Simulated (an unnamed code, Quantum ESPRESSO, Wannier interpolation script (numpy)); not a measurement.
## Turning the moments of free-standing triangular Rh monolayer, spacing 2.603 A

The moments of free-standing triangular Rh monolayer, spacing 2.603 A are set along different axes. Does the Hall vector follow them, and does its size change?

Calculated with the unnamed code; PBE, plane waves, spinors with spin–orbit coupling; Wannier interpolation.

Most raw output is cut from this account.

## (1) Set-up

The cell holds 1 atom: 1 Rh. Cell: a = 2.603 Å, b = 2.603 Å, c = 14.000 Å, α = 90.0°, β = 90.0°, γ = 120.0°. model lattice. Vacuum lies along c.

As a file:

```cif
data_structure
_symmetry_space_group_name_H-M 'P 1'
_symmetry_Int_Tables_number 1
_cell_length_a 2.6030
_cell_length_b 2.6030
_cell_length_c 14.0000
_cell_angle_alpha 90.000
_cell_angle_beta 90.000
_cell_angle_gamma 120.000
_cell_volume 82.15
loop_
_atom_site_label
_atom_site_type_symbol
_atom_site_fract_x
_atom_site_fract_y
_atom_site_fract_z
_atom_site_occupancy
Rh1 Rh 0.00000 0.00000 0.50000 1
```

 

## (2) The state with spin–orbit coupling, the unnamed code

Anomalous and spin Hall currents need spin–orbit coupling here, so the states are spinors from the start. The run fixes the density and the energy scale for the windows of the Wannier step. With the coupling on, the direction of the moments lowers the symmetry and decides which components may be finite. A path through the zone is solved too, as a test for the model.

Starting order: parallel moments, majority spin along (0.00, 0.00, 1.00).

Contents of input.yaml:

```yaml
crystal:
  lattice:
    - [2.603, 0.0, 0.0]
    - [-1.3015, 2.254264, 0.0]
    - [0.0, 0.0, 14.0]
  atoms:
    - { symbol: Rh, position: [0.0, 0.0, 0.5], spin: 1.0, spin_axis: [0.0, 0.0, 1.0] }
kpoints:
  mp_grid: { grid: [9, 9, 1] }
  band_path:
    path:
      - [0.0, 0.0, 0.0]
      - [0.5000000105, -1.4e-08, 0.0]
      - [0.3333333403, 0.3333333124, 0.0]
      - [0.0, 0.0, 0.0]
    npoints: 15
scf:
  occupations: { method: fermi_dirac, width: 0.05 }
  n_extra_bands: 11
  max_iter: 120
hamiltonian:
  xc: pbe
  pseudopotentials: { kind: nc_fr }
magnetization:
  noncollinear: true
  spin_orbit: true
basis:
  ecutwfc: 960.0
output:
  write_bands: true
  eigenvalues: true
checkpoint:
  write: ck
```

Command:

```bash
dft run input.yaml --threads 2 --pin off --max-ram 6144MiB --backend cpu --events-out ev --progress --plain --runs-dir out
```

Run time: 35 s. Hardware: 2 threads of Intel Xeon at 2.70GHz, shared host; peak memory 0.68 GiB; 66 s of CPU time.

Numbers from this step:

```
Fermi energy  : -0.8056 eV
magnetization : 1.016 μB
```

The run ends ferromagnetic, in the typed pattern.

The cutoff lies under the one recommended for these potentials, to save time; total energies need not be converged at it.

## (3) Overlaps and projections

Hall sums need up to millions of k-points, far too many to solve directly. Wannier functions carry the Hamiltonian from a coarse mesh to any point. States in the frozen window are kept exactly on the mesh, and the wide outer window gives the s and p orbitals states to project on.

Trial orbitals: Rh 5s, Rh 5p and Rh 4d (18 spinor functions). The windows are counted from the Fermi energy of the run before: outer to 38.0 eV above it, frozen to 3.0 eV.

input.yaml, the sections that differ from step 2:

```yaml
kpoints:
  mp_grid: { grid: [9, 9, 1] }
checkpoint:
  read: ck
  post_process_only: true
output:
  wannier:
    kmesh: [6, 6, 1]
    projections:
      - { species: Rh, l: s, shell: 5 }
      - { species: Rh, l: p, shell: 5 }
      - { species: Rh, l: d, shell: 4 }
    seedname: w
    disentanglement: { window: [-6.62, 37.19], frozen_window: [-6.62, 2.19] }
# crystal, scf, hamiltonian, magnetization, basis: as in step 2
```

Wall time 1.9 min (2 threads); peak memory 1.1 GiB; 3.5 min of CPU time.

The run warns that some states missed the solver's threshold; the test on the path below shows whether that reached the model.

The run wrote the overlaps, projections and energies for the next step.

## (4) Sums over the zone

Now the model is summed over the zone. Several meshes show the convergence; the finer ones use the symmetry of the state to skip equivalent points.

A script picks the subspace from the projections, lowers the spread by a short descent, and takes spin and orbital operators from the orthonormalised projections. Pairs of states closer than 0.02 eV are damped in the spin and orbital sums (the key broadening serves the optics alone). Meshes are rounded to multiples of the Wannier mesh, and the results are averaged over the point group, which imposes its zeros and equalities. The tops of the windows are set anew from the energies on the Wannier mesh. The key l_leaves_out drops the listed p shells from the orbital operator. The cell holds 14.0 Å along the normal, vacuum included. Logs give S/cm of that cell; tables and results give the sheet's conductance, and components with a current or field along the normal have no meaning. The axis is that of the majority spin, which the programs print as a positive magnetization.

Contents of berry.in:

```
seed = w
model = projections
fermi_energy = -0.80561
temperature = 300
threads = 2
electrons = 9
moments = -0.000 0.000 0.854
meshes = 72 72 1  156 156 1  234 234 1
reduce_mesh = true
outer_window = -6.62 37.01
frozen_window = -6.62 2.19
subspace_iterations = 15
spread_steps = 150
start = atomic
l_leaves_out = 2  # p shells of the metals
broadening = 0.2
plane = -0.5 -0.5 -0.0  1 0 0  0 1 0
plane_points = 61
node_window = 0.2
node_mesh = 14
tight_binding_limit = true
bands_file = bands.tsv
path = 0 0 0  0.50000001 -1.4e-08 0  0.33333334 0.33333331 0  0 0 0
check_window = 1.5
```

Command:

```bash
python berry.py berry.in
```

The job ended after 18 s (2 threads; peak memory 0.28 GiB).

The model's spin moment lies too far from the self-consistent one (limit: 5 % plus 0.06 μB), so its sums are not taken as properties.

Numbers from this step:

* least singular value of the projections: 0.04063
* miss along the path near the Fermi energy, r.m.s.: 0.02290 eV
* miss along the path near the Fermi energy, largest: 0.2097 eV

## (5) The state with spin–orbit coupling, the unnamed code

The moments are set along another axis, and the chain is run anew.

Starting order: parallel moments, majority spin along (1.00, 0.00, 0.00).

input.yaml, the sections that differ from step 3:

```yaml
crystal:
  lattice:
    - [2.603, 0.0, 0.0]
    - [-1.3015, 2.254264, 0.0]
    - [0.0, 0.0, 14.0]
  atoms:
    - { symbol: Rh, position: [0.0, 0.0, 0.5], spin: 1.0, spin_axis: [1.0, 0.0, 0.0] }
kpoints:
  mp_grid: { grid: [9, 9, 1] }
  band_path:
    path:
      - [0.0, 0.0, 0.0]
      - [0.5000000105, -1.4e-08, 0.0]
      - [0.3333333403, 0.3333333124, 0.0]
      - [0.0, 0.0, 0.0]
    npoints: 15
output:
  write_bands: true
  eigenvalues: true
checkpoint:
  write: ck
# scf, hamiltonian, magnetization, basis: as in step 3
```

Command:

```bash
dft run input.yaml --threads 2 --pin off --max-ram 6144MiB --backend cpu --events-out ev --progress --plain --runs-dir out
```

It took 43 s on 2 threads; peak memory 0.77 GiB; 83 s of CPU time.

Read from the output:

```yaml
fermi_energy: -0.8099 eV
magnetization: 0.9998 μB
```

The run ends ferromagnetic, in the typed pattern.

## (6) Wannier functions

The Wannier step is made anew for this run.

Trial orbitals: Rh 5s, Rh 5p and Rh 4d (18 spinor functions). The windows are counted from the Fermi energy of the run before: outer to 38.0 eV above it, frozen to 3.0 eV.

input.yaml, the sections that differ from step 5:

```yaml
kpoints:
  mp_grid: { grid: [9, 9, 1] }
checkpoint:
  read: ck
  post_process_only: true
output:
  wannier:
    kmesh: [6, 6, 1]
    projections:
      - { species: Rh, l: s, shell: 5 }
      - { species: Rh, l: p, shell: 5 }
      - { species: Rh, l: d, shell: 4 }
    seedname: w
    disentanglement:
      window: [-6.62, 37.19]
      frozen_window: [-6.62, 2.19]
      conv_tol: 1.0e-07
      mix: 1.0
    minimise: true
    conv_tol: 1.0e-05
    max_iter: 1500
    write_tb: true
    ahc: { kmesh: [24, 24, 1], sigma_tolerance_s_per_cm: 25.0 }
# crystal, scf, hamiltonian, magnetization, basis: as in step 5
```

It took 2.1 min on 2 threads; peak memory 1.1 GiB; 4.1 min of CPU time.

Numbers from this step:

```yaml
gauge_invariant_spread: 15.81 Å²
total_spread: 20.17 Å²
line_searches_of_the_spread: 71
subspace_iterations: 108
mean_miss_of_frozen_states_between_mesh_points: 0.01174 eV
```

The run warns that some states missed the solver's threshold; the test on the path below shows whether that reached the model.

## (7) Interpolation on dense meshes

The script again builds its own model from the overlaps and sums it.

Changes to berry.in since step 4:

```diff
@@ -2,3 +2,3 @@
 model = projections
-fermi_energy = -0.80561
+fermi_energy = -0.80993
 temperature = 300
@@ -6,3 +6,3 @@
 electrons = 9
-moments = -0.000 0.000 0.854
+moments = 0.841 0.000 0.000
 meshes = 72 72 1  156 156 1  234 234 1
@@ -15,3 +15,3 @@
 l_leaves_out = 2  # p shells of the metals
-broadening = 0.2
+broadening = 0.1
 plane = -0.5 -0.5 -0.0  1 0 0  0 1 0
```

Command:

```bash
python berry.py berry.in
```

Run time: 20 s. Hardware: 2 threads; peak memory 0.28 GiB; 34 s of CPU time.

The model's spin moment lies too far from the self-consistent one (limit: 5 % plus 0.06 μB), so its sums are not taken as properties.

Read from the output:

- least singular value of the projections: 0.04067
- miss along the path near the Fermi energy, r.m.s.: 0.02106 eV
- miss along the path near the Fermi energy, largest: 0.1624 eV

## (8) Results

* comparison: none obtained

In words: Fewer than two runs gave values that stand (spin along (0.00, 0.00, 1.00): the model's moment is off and spin along (1.00, 0.00, 0.00): the model's moment is off), so the series gives no comparison.

[Logs and program files are shortened in this print: banners, set-up blocks, solver, clock and traceback lines can be left out without a mark of their own.]

[Logs are printed without paths, hosts, clocks, repeated set-up lines and the standing remarks that a program may print on its own settings, such as how far it seeks lower states.]

[Hosts, paths, dates, database ids (printed as entryN), source tags and the programs' standing remarks are cut or masked in the printed files.]

[Where a cell is said to come from a database of computed structures, the database is the Materials Project.]

[Lattice constants of own cells that a recipe calls measured were typed without a cited source.]

[This study's Quantum ESPRESSO runs used version 7.5.]
